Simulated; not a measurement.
**Simulated STM of CN on 1T-SnS2, other site**

What would an STM show on CN on 1T-SnS2, other site at several biases?

Calculated with an electronic-structure code; plane-wave DFT, PBE-D3(BJ), built-in PAW, in the first sound run; inputs show where later runs differ.

### 1. Starting point

The cell holds 29 atoms: 18 S, 9 Sn, 1 C and 1 N. Its edges and angles: a = 11.100 Å, b = 11.100 Å, c = 23.050 Å, α = 90.0°, β = 90.0°, γ = 120.0°. Vacuum lies along c.

### 2. Relaxation

The structure is relaxed first, because levels and dipoles at a surface follow the positions of the outer atoms.

The input, input.yaml:

```yaml
crystal:
  lattice:
    - [11.1, 0.0, 0.0]
    - [-5.55, 9.612881982, 0.0]
    - [0.0, 0.0, 23.0499658408]
  atoms:
    - { symbol: S, position: [0.22222222, 0.11111111, 0.368764104] }
    - { symbol: S, position: [0.22222222, 0.44444444, 0.368764104] }
    - { symbol: S, position: [0.22222222, 0.77777778, 0.368764104] }
    - { symbol: S, position: [0.55555556, 0.11111111, 0.368764104] }
    - { symbol: S, position: [0.55555556, 0.44444444, 0.368764104] }
    - { symbol: S, position: [0.55555556, 0.77777778, 0.368764104] }
    - { symbol: S, position: [0.88888889, 0.11111111, 0.368764104] }
    - { symbol: S, position: [0.88888889, 0.44444444, 0.368764104] }
    - { symbol: S, position: [0.88888889, 0.77777778, 0.368764104] }
    - { symbol: Sn, position: [0.0, 0.0, 0.4081387142] }
    - { symbol: Sn, position: [0.0, 0.33333333, 0.4081387142] }
    - { symbol: Sn, position: [0.0, 0.66666667, 0.4081387142] }
    - { symbol: Sn, position: [0.33333333, 0.0, 0.4081387142] }
    - { symbol: Sn, position: [0.33333333, 0.33333333, 0.4081387142] }
    - { symbol: Sn, position: [0.33333333, 0.66666667, 0.4081387142] }
    - { symbol: Sn, position: [0.66666667, 0.0, 0.4081387142] }
    - { symbol: Sn, position: [0.66666667, 0.33333333, 0.4081387142] }
    - { symbol: Sn, position: [0.66666667, 0.66666667, 0.4081387142] }
    - { symbol: S, position: [0.11111111, 0.22222222, 0.4475133244] }
    - { symbol: S, position: [0.11111111, 0.55555556, 0.4475133244] }
    - { symbol: S, position: [0.11111111, 0.88888889, 0.4475133244] }
    - { symbol: S, position: [0.44444444, 0.22222222, 0.4475133244] }
    - { symbol: S, position: [0.44444444, 0.55555556, 0.4475133244] }
    - { symbol: S, position: [0.44444444, 0.88888889, 0.4475133244] }
    - { symbol: S, position: [0.77777778, 0.22222222, 0.4475133244] }
    - { symbol: S, position: [0.77777778, 0.55555556, 0.4475133244] }
    - { symbol: S, position: [0.77777778, 0.88888889, 0.4475133244] }
    - { symbol: C, position: [0.2222222222, 0.1111111111, 0.5820037623], spin: 1.0 }
    - { symbol: "N", position: [0.2222222222, 0.1111111111, 0.631235896] }
magnetization:
  spin_polarized: true
kpoints:
  mp_grid: { grid: [3, 3, 1] }
hamiltonian:
  xc: pbe
  dispersion: d3bj
scf:
  occupations: { method: fermi_dirac, width: 0.05 }
  convergence: { dr2_threshold: 1.0e-08 }
efield:
  axis: 3
  dipole_correction: true
  ramp_position: 0.97
  ramp_width: 0.06
relax:
  f_tol: 0.015
  max_steps: 90
  constraints: [{ sites: [0] }]
output:
  write_potential: true
  write_density: true
  volumetric_format: npy
```

Launch:

```bash
$ dft run input.yaml --threads 4 --pin off --max-ram 12288MiB --backend cpu --events-out ev --progress --plain --runs-dir out
```

Numbers of over 12 decimals in the logs are rounded to 6 here.

Log:

```text
Engine: dft, x86_64-unknown-linux-gnu
Pseudopotentials: kind: paw
Pseudopotential: S, paw, valence charge 6, recommended cutoff 420 eV (normal), S.paw
Pseudopotential: Sn, paw, valence charge 14, recommended cutoff 420 eV (normal), Sn.paw
Pseudopotential: C, paw, valence charge 4, recommended cutoff 420 eV (normal), C.paw
Pseudopotential: N, paw, valence charge 5, recommended cutoff 420 eV (normal), N.paw
Functional definition: PBE
  parameter kappa = 0.804
  parameter beta = 0.066725
  exchange = pbe_x(kappa = kappa, mu = beta*pi^2/3)
  correlation = pbe_c(beta = beta)
Crystal: 29 atoms, lattice volume = 2459.500 Å³
Basis set: ecut = 420 eV, 47987 PW (Γ), exchange–correlation on 150×150×320 points (8 copies of the dense FFT grid, shifted against one another)
Bands: 151, of which v1, the nominal top of the filled ones, is band 122 counted from 1 (121 counted from 0)
Symmetry: 6 space group operations
k-points: 3 of 9 (time reversal used)
Non-local potential: S, projectors of the file, l = 0: 2, l = 1: 2, l = 2: 2
Non-local potential: Sn, projectors of the file, l = 0: 2, l = 1: 2, l = 2: 2, l = 3: 2
Non-local potential: C, projectors of the file, l = 0: 2, l = 1: 2, l = 2: 1
Non-local potential: N, projectors of the file, l = 0: 2, l = 1: 2, l = 2: 1
PAW form: soft (Blöchl's): semilocal exchange-correlation on the pseudo side does not see the compensation charge
PAW one-centre angular grid: S, 110 points (default); XC on 64 Gauss nodes
PAW one-centre angular grid: Sn, 590 points (default); XC on 64 Gauss nodes
PAW one-centre angular grid: C, 110 points (default); XC on 64 Gauss nodes
PAW one-centre angular grid: N, 110 points (default); XC on 64 Gauss nodes
Starting moments: Σ|m| = 1 μB on 1 of 29 sites
Initial wavefunctions: pseudopotential atomic-orbital guess
Functional: x = pbe(κ = 0.804, μ = 0.219515), c = pbe(β = 0.066725)
SCF iter   1: F=—  HF=-71081.283428 eV  |F-HF|=—  |Δ(HF+E_count)|=         —  Δρ=1.74e-2 (↑1.51e-2 ↓1.74e-2)  dr2=3.32e1  dr2_m=2.63e-1  M=0.004 μB ∫|m|=0.249 μB  β_m=0.30  ethr=3.10e-3  p=-0.000 e·Å  D=-8.71e-9 V/Å  ΔV_dip=0.00 eV  dr2_dipole=8.06e-1  V_vac-E_F(+/−)=7.47/7.47 eV  ⟨swp⟩=8.5  Hψ=5074  notcnv=0  defer=46
efield: sawtooth ramp at fractional position 0.9700 (set: `efield.ramp_position`, or a place that a band, a saddle search or an elastic batch's reference lends), width 0.0600; the density the first Hamiltonian is built on has a dipole p = -0.000 e·Å; the dipole correction subtracts the counter field D = -8.71e-9 V/Å, which shifts the + side's vacuum level by +0.00 eV against the − side's; the planar-averaged density in the ramp window peaks in size at 2.5e-8 e/Å³
preconditioner: auto → Resta (q_TF=auto, 1.855 Å⁻¹)  ε∞=1.5  [insulator: Δε(μ)=2.414 eV  Ē_g=16.055 eV  σ=0.050 eV  W_gap=0.53  n_scr=270 (ndim 8)  ℏωp=11.7 eV  f_vac=0.726  D(μ)=14.79/eV (n_scr^D=36)  ε∞_Penn≈1.5  vacuum switching on, ρ_ref=1.9e-2 e/Å³]
spin=Collinear: Resta preconditioning applied to the charge; magnetization (m = ρ↑ − ρ↓) channel mixes plain (no charge-response kernel on spin).
SCF iter   2: F=—  HF=-71072.153576 eV  |F-HF|=—  |Δ(HF+E_count)|=    9.13e0  Δρ=9.58e-3 (↑8.96e-3 ↓9.58e-3)  dr2=8.27e0  dr2_m=1.98e-1  M=0.989 μB ∫|m|=1.055 μB  β_m=1.00  ethr=3.10e-3  p=-1.167 e·Å  D=-8.59e-2 V/Å  ΔV_dip=1.98 eV  dr2_dipole=2.20e-1  V_vac-E_F(+/−)=8.04/6.06 eV  ⟨swp⟩=3.0  Hψ=1704  notcnv=0  defer=124  κ⁻¹=1.0e0(r=1)
SCF iter   3: F=—  HF=-71070.670106 eV  |F-HF|=—  |Δ(HF+E_count)|=    1.48e0  Δρ=7.06e-3 (↑5.27e-3 ↓7.06e-3)  dr2=3.63e0  dr2_m=1.23e-1  M=0.507 μB ∫|m|=0.678 μB  β_m=0.30  ethr=3.10e-3  p=-0.605 e·Å  D=-4.45e-2 V/Å  ΔV_dip=1.03 eV  dr2_dipole=2.69e-1  V_vac-E_F(+/−)=7.35/6.32 eV  ⟨swp⟩=3.0  Hψ=1478  notcnv=0  defer=124  κ⁻¹=2.5e-1(r=2)
SCF iter   4: F=—  HF=-71070.428154 eV  |F-HF|=—  |Δ(HF+E_count)|=   2.42e-1  Δρ=3.83e-3 (↑2.89e-3 ↓3.83e-3)  dr2=1.06e0  dr2_m=3.25e-2  M=1.000 μB ∫|m|=1.070 μB  β_m=1.00  ethr=1.49e-3  p=-1.055 e·Å  D=-7.76e-2 V/Å  ΔV_dip=1.79 eV  dr2_dipole=7.59e-2  V_vac-E_F(+/−)=7.26/5.47 eV  ⟨swp⟩=3.0  Hψ=1501  notcnv=0  defer=124  κ⁻¹=1.4e-2(r=3)
SCF iter   5: F=—  HF=-71070.270988 eV  |F-HF|=—  |Δ(HF+E_count)|=   1.57e-1  Δρ=1.69e-3 (↑1.69e-3 ↓1.61e-3)  dr2=2.43e-1  dr2_m=1.45e-3  M=0.985 μB ∫|m|=1.065 μB  β_m=0.30  ethr=4.34e-4  p=-0.845 e·Å  D=-6.22e-2 V/Å  ΔV_dip=1.43 eV  dr2_dipole=1.08e-2  V_vac-E_F(+/−)=7.15/5.71 eV  ⟨swp⟩=2.0  Hψ=1366  notcnv=0  defer=124  κ⁻¹=1.9e-3(r=4)
SCF iter   6: F=—  HF=-71070.371965 eV  |F-HF|=—  |Δ(HF+E_count)|=   1.01e-1  Δρ=5.81e-3 (↑7.38e-4 ↓5.81e-3)  dr2=2.32e0  dr2_m=2.03e-1  M=0.389 μB ∫|m|=0.529 μB  β_m=0.30  ethr=9.99e-5  p=-0.714 e·Å  D=-5.25e-2 V/Å  ΔV_dip=1.21 eV  dr2_dipole=1.96e-1  V_vac-E_F(+/−)=7.12/5.91 eV  ⟨swp⟩=2.5  Hψ=1373  notcnv=0  defer=124  κ⁻¹=7.4e-4(r=5)
SCF iter   7: F=—  HF=-71070.376018 eV  |F-HF|=—  |Δ(HF+E_count)|=   4.05e-3  Δρ=4.74e-3 (↑7.54e-4 ↓4.74e-3)  dr2=2.03e0  dr2_m=9.99e-2  M=0.397 μB ∫|m|=0.502 μB  β_m=0.30  ethr=9.99e-5  p=-0.776 e·Å  D=-5.71e-2 V/Å  ΔV_dip=1.32 eV  dr2_dipole=1.80e-1  V_vac-E_F(+/−)=7.22/5.91 eV  ⟨swp⟩=2.0  Hψ=1282  notcnv=0  defer=124  κ⁻¹=8.1e-5(r=6)
SCF iter   8: F=—  HF=-71070.521048 eV  |F-HF|=—  |Δ(HF+E_count)|=   1.45e-1  Δρ=5.67e-3 (↑1.45e-3 ↓5.67e-3)  dr2=3.52e0  dr2_m=1.09e-1  M=0.160 μB ∫|m|=0.285 μB  β_m=0.30  ethr=9.99e-5  p=-0.757 e·Å  D=-5.57e-2 V/Å  ΔV_dip=1.28 eV  dr2_dipole=3.15e-1  V_vac-E_F(+/−)=7.22/5.93 eV  ⟨swp⟩=2.0  Hψ=1053  notcnv=0  defer=124  κ⁻¹=7.3e-5(r=7)
SCF iter   9: F=—  HF=-71070.646423 eV  |F-HF|=—  |Δ(HF+E_count)|=   1.25e-1  Δρ=5.29e-3 (↑2.13e-3 ↓5.29e-3)  dr2=3.88e0  dr2_m=6.04e-2  M=0.090 μB ∫|m|=0.194 μB  β_m=0.30  ethr=9.99e-5  p=-0.731 e·Å  D=-5.38e-2 V/Å  ΔV_dip=1.24 eV  dr2_dipole=3.56e-1  V_vac-E_F(+/−)=7.19/5.95 eV  ⟨swp⟩=2.0  Hψ=1091  notcnv=0  defer=124  κ⁻¹=4.0e-5(r=8)
SCF iter  10: F=—  HF=-71070.412022 eV  |F-HF|=—  |Δ(HF+E_count)|=   2.34e-1  Δρ=4.28e-3 (↑2.30e-3 ↓4.28e-3)  dr2=3.08e0  dr2_m=2.37e-2  M=0.134 μB ∫|m|=0.203 μB  β_m=0.30  ethr=9.99e-5  p=-0.834 e·Å  D=-6.14e-2 V/Å  ΔV_dip=1.41 eV  dr2_dipole=2.79e-1  V_vac-E_F(+/−)=7.35/5.93 eV  ⟨swp⟩=2.0  Hψ=1171  notcnv=0  defer=124  κ⁻¹=5.9e-5(r=8)
SCF iter  11: F=—  HF=-71070.322657 eV  |F-HF|=—  |Δ(HF+E_count)|=   8.94e-2  Δρ=3.55e-3 (↑2.45e-3 ↓3.55e-3)  dr2=2.58e0  dr2_m=7.60e-3  M=0.177 μB ∫|m|=0.221 μB  β_m=0.30  ethr=9.99e-5  p=-0.878 e·Å  D=-6.46e-2 V/Å  ΔV_dip=1.49 eV  dr2_dipole=2.35e-1  V_vac-E_F(+/−)=7.41/5.92 eV  ⟨swp⟩=1.5  Hψ=1006  notcnv=0  defer=124  κ⁻¹=1.8e-5(r=8)
[...]
SCF 12 converged in 9 iterations: F = -71102.615815 eV  dr2 = 7.31e-9
relax step  12: F+E_penalty+E_count = -71102.61581495 eV  Δ(F+E_penalty+E_count) = -1.794e-3 eV  max|allowed force component| = 9.817e-3 eV/Å  Δτ_max = 0.0134 Å  (9 SCF iters, accepted)
NSCF: frozen V_eff on 3 k-points
the band table was solved once a step of the walk had ended and its energy, with any forces and stress, was formed, with the checks that follow a solve (5227 applications of the Hamiltonian). They found nothing against the state; the energy, forces and stress were not computed again (output.eigenvalues in the input reference)
WARN: The output density's exchange-correlation potential varies sharply where the density is thin. Do not read a vacuum level from v_tot or v_xc, or from such a field of the output density. On a cell that repeats whose density bears no net charge and no dipole along the vacuum's axis use v_es (v_loc + v_h of the components); under efield.dipole_correction with no amplitude use v_es + v_field, which holds any externa [...]
SCF converged after 9 iterations
Stability not checked: this state was not tested for a lower state beside it, because the mixer in use, unlike msr1, does not test its closes by its own steps (another_mixer; see scf.mixing.algorithm and scf.lower_state_search)
Magnetization: 0.8576 μB (121.9288 up, 121.0712 down)
Absolute magnetization: 0.9726 μB (∫|ρ↑−ρ↓|, with the PAW one-centre terms)
Spin contamination: 0.0059 ħ² per cell (⟨S²⟩ above its minimum at these occupations)
Per-site moments (μB) at R_I (Å): [(0.00735498, 1.069943), (0.014627, 1.067797), (0.014627, 1.067797), (0.014627, 1.067797), (0.014627, 1.067797), (0.0004255, 1.069975), (0.014627, 1.067797), (-0.00351904, 1.067410), (0.014627, 1.067797), (0.00090222, 1.067797), (0.011696, 1.067410), (0.011696, 1.067410), (0.00090222, 1.067797), (0.00090222, 1.067797), (0.000960239, 1.068024), (0.000960239, 1.068024), (0.011696, 1.067410), (0.000960239, 1.068024), (0.040806, 1.058918), (0.022988, 1.068024), (0.040806, 1.058918), (0.040806, 1.058918), (0.00513967, 1.068407), (0.00513967, 1.068407), (0.022988, 1.068024), (0.022988, 1.068024), (0.00513967, 1.068407), (0.095827, 0.484633), (0.028240, 0.484633)]
Free energy (F): -71102.615815 eV
Harris-Foulkes:  -71102.615815 eV  (|F-HF|=2.33e-9)
Internal energy: -71102.598019 eV  (E = F + TS)
E sigma→0 (E₀):  -71102.606917 eV
Entropy (-TS):   -0.017796 eV (-0.614 meV/atom)
Fermi energy:    -3.137144 eV
Dipole field:    D = -0.035695 V/Å  (p = -0.485165 e·Å, saw-weighted, corrected)
Work function:   Φ+ = 6.9633 eV   Φ− = 6.1406 eV
Levels:          The Fermi level and band energies are counted from a zero that moves with the ramp; work functions are not
--- Per-component energies (eV) ---
  E_band       = -3503.158647
  E_kinetic    = 3803.450676
  E_local      = -137506.561010  (includes V_loc(G=0)·N_el)
  E_nonlocal   = 317.774106
  E_hartree    = 67916.226454
  E_xc         = -5271.068136
  E_vxc        = -2541.316587  (∫ρ·V_xc dr)
  E_paw        = -48312.844446  (= ΣΔE_a)
  E_vpaw       = -3396.507016  (= ΣTr[D̂ρ^β])
  E_aug_tail   = 0.000123  (compensation charges beyond the density's cutoff)
  E_efield     = 0.008659  (sawtooth field / dipole correction)
  E_vefield    = -12.453284  (∫n·V_field dr)
  E_ewald      = 47956.829002
  E_disp       = -6.413447  (pairwise vdW)
  E_smearing   = -0.017796  (= −TS)
  E_closure    = 0.000000  (closes the sum)
  Σ components = -71102.615815   (vs F -71102.615815, Δ=0.00e0)
--- Forces (eV/Å), atoms counted from 1 ---
  atom   1  S      0.00000000    -0.00000000    -0.00847934
  atom   2  S     -0.00015390    -0.00553536    -0.00106879
  atom   3  S     -0.00487071     0.00263440    -0.00106879
  atom   4  S     -0.00471681     0.00290096    -0.00106879
  atom   5  S      0.00015390    -0.00553536    -0.00106879
  atom   6  S      0.00000000    -0.00000000     0.00554011
  atom   7  S      0.00471681     0.00290096    -0.00106879
  atom   8  S      0.00000000    -0.00000000    -0.00416599
  atom   9  S      0.00487071     0.00263440    -0.00106879
  atom  10  Sn     0.00268683     0.00155124    -0.00744972
  atom  11  Sn    -0.00356664     0.00205920     0.00568664
  atom  12  Sn     0.00000000    -0.00411840     0.00568664
  atom  13  Sn    -0.00268683     0.00155124    -0.00744972
  atom  14  Sn    -0.00000000    -0.00310248    -0.00744972
  atom  15  Sn    -0.00700471    -0.00404417    -0.00052142
  atom  16  Sn     0.00000000     0.00808834    -0.00052142
  atom  17  Sn     0.00356664     0.00205920     0.00568664
  atom  18  Sn     0.00700471    -0.00404417    -0.00052142
  atom  19  S      0.00322859    -0.00186403     0.00608482
  atom  20  S     -0.00147306    -0.00085047     0.00025000
  atom  21  S      0.00000000     0.00372806     0.00608482
  atom  22  S     -0.00322859    -0.00186403     0.00608482
  atom  23  S      0.00000000     0.00195579     0.00572959
  atom  24  S      0.00169376    -0.00097789     0.00572959
  atom  25  S      0.00000000     0.00170094     0.00025000
  atom  26  S      0.00147306    -0.00085047     0.00025000
  atom  27  S     -0.00169376    -0.00097789     0.00572959
  atom  28  C      0.00000000    -0.00000000    -0.00587366
  atom  29  N      0.00000000    -0.00000000    -0.00981694
  max |Σ_I F_I| component: 1.31e-4 eV/Å
--- Band table (eV; the first three rows and the last of 6) ---
  k-point 0 ↑: bands = [... 118 lower, -3.9334, -3.8240, -3.8240, -3.5123, -1.7706, -1.7706, -1.7330, -1.7330, ... 25 higher]
  k-point 1 ↑: bands = [... 118 lower, -3.8807, -3.8594, -3.7727, -3.3092, -2.0442, -1.6202, -1.4739, -1.2512, ... 25 higher]
  k-point 2 ↑: bands = [... 118 lower, -4.0352, -3.8746, -3.8008, -3.1984, -1.8193, -1.8003, -1.5117, -1.1282, ... 25 higher]
  k-point 2 ↓: bands = [... 118 lower, -4.0130, -3.8261, -3.7456, -2.8156, -1.8065, -1.7896, -1.3999, -1.1110, ... 25 higher]
--- Relaxed structure (12 steps of the walk, 11 accepted, 0 SCFs on fresh bases) ---
  F+E_penalty+E_count = -71102.61581495 eV   max|allowed force component| = 9.817e-3 eV/Å
  atoms:
    - { symbol: S, position: [0.222222, 0.111111, 0.368764104] }
    - { symbol: S, position: [0.223573, 0.445131, 0.367921] }
    - { symbol: S, position: [0.223573, 0.778442, 0.367921] }
    - { symbol: S, position: [0.554891, 0.109760, 0.367921] }
    - { symbol: S, position: [0.554891, 0.445131, 0.367921] }
    - { symbol: S, position: [0.555556, 0.777778, 0.368384] }
    - { symbol: S, position: [0.888202, 0.109760, 0.367921] }
    - { symbol: S, position: [0.888889, 0.444444, 0.367246] }
    - { symbol: S, position: [0.888202, 0.778442, 0.367921] }
    - { symbol: Sn, position: [-0.000921413, -0.000460706, 0.432030] }
    - { symbol: Sn, position: [-0.000408752, 0.333742, 0.431098] }
    - { symbol: Sn, position: [-0.000408752, 0.665849, 0.431098] }
    - { symbol: Sn, position: [0.333794, -0.000460706, 0.432030] }
    - { symbol: Sn, position: [0.333794, 0.334255, 0.432030] }
    - { symbol: Sn, position: [0.333667, 0.666833, 0.432419] }
    - { symbol: Sn, position: [0.666500, -0.000333584, 0.432419] }
    - { symbol: Sn, position: [0.667484, 0.333742, 0.431098] }
    - { symbol: Sn, position: [0.666500, 0.666833, 0.432419] }
    - { symbol: S, position: [0.111278, 0.222056, 0.496134] }
    - { symbol: S, position: [0.110755, 0.555378, 0.495467] }
    - { symbol: S, position: [0.111278, 0.889222, 0.496134] }
    - { symbol: S, position: [0.444112, 0.222056, 0.496134] }
    - { symbol: S, position: [0.444371, 0.555408, 0.496217] }
    - { symbol: S, position: [0.444371, 0.888963, 0.496217] }
    - { symbol: S, position: [0.777956, 0.222578, 0.495467] }
    - { symbol: S, position: [0.777956, 0.555378, 0.495467] }
    - { symbol: S, position: [0.777925, 0.888963, 0.496217] }
    - { symbol: C, position: [0.222222, 0.111111, 0.558102] }
    - { symbol: N, position: [0.222222, 0.111111, 0.609073] }
```

The job ended after 9.1 min (4 threads of AMD EPYC 9R14 (Zen 4), shared host; peak memory 7 GiB).

Step by step:

| step | energy less that of the first step (eV) | largest force component (eV/Å) |
| --- | --- | --- |
| 1 | 0.0000 | 6.1549 |
| 2 | -17.2152 | 4.2692 |
| 3 | -27.4689 | 2.2917 |
| 4 | -31.0803 | 0.7402 |
| 5 | -31.6798 | 0.4136 |
| 6 | -31.9359 | 0.2550 |
| 7 | -32.0998 | 0.1514 |
| 8 | -32.2163 | 0.0877 |
| 9 | -32.2933 | 1.5786 |
| 10 | -32.3257 | 0.4327 |
| 11 | -32.3249 | 0.1102 |
| 12 | -32.3275 | 0.0098 |

Relaxation step 11 was tried and not accepted.

The run keeps the 6 symmetry operations that it works with, so distortions that break them were not tested.

The atoms that moved most (Å):

| atom | dx | dy | dz | length |
| --- | --- | --- | --- | --- |
| S23 | 0.000 | -0.001 | 1.123 | 1.123 |
| S27 | 0.001 | 0.001 | 1.123 | 1.123 |
| S24 | -0.001 | 0.001 | 1.123 | 1.123 |
| S19 | 0.003 | -0.002 | 1.121 | 1.121 |
| S21 | 0.000 | 0.003 | 1.121 | 1.121 |
| S22 | -0.003 | -0.002 | 1.121 | 1.121 |
| S26 | 0.003 | -0.002 | 1.105 | 1.105 |
| S25 | 0.000 | 0.003 | 1.105 | 1.105 |

This step gave:

- energy at zero smearing: -71102.6069 eV
- total moment: 0.8576 μB
- dipole along the normal: -0.4852 e·Å
- step between the vacuum levels: 0.8228 eV

The relaxation took 12 steps and lowered the energy by 32 eV; the largest force on the free atoms ends at 0.0098 eV/Å.

The gap is 0.06 eV.

(Part 1 of 3 ends here.)

[Logs are printed without paths, hosts, clocks, repeated set-up lines and the standing remarks that a program may print on its own settings, such as how far it seeks lower states.]

[Hosts, paths, dates, database ids (printed as entryN), source tags and the programs' standing remarks are cut or masked in the printed files.]
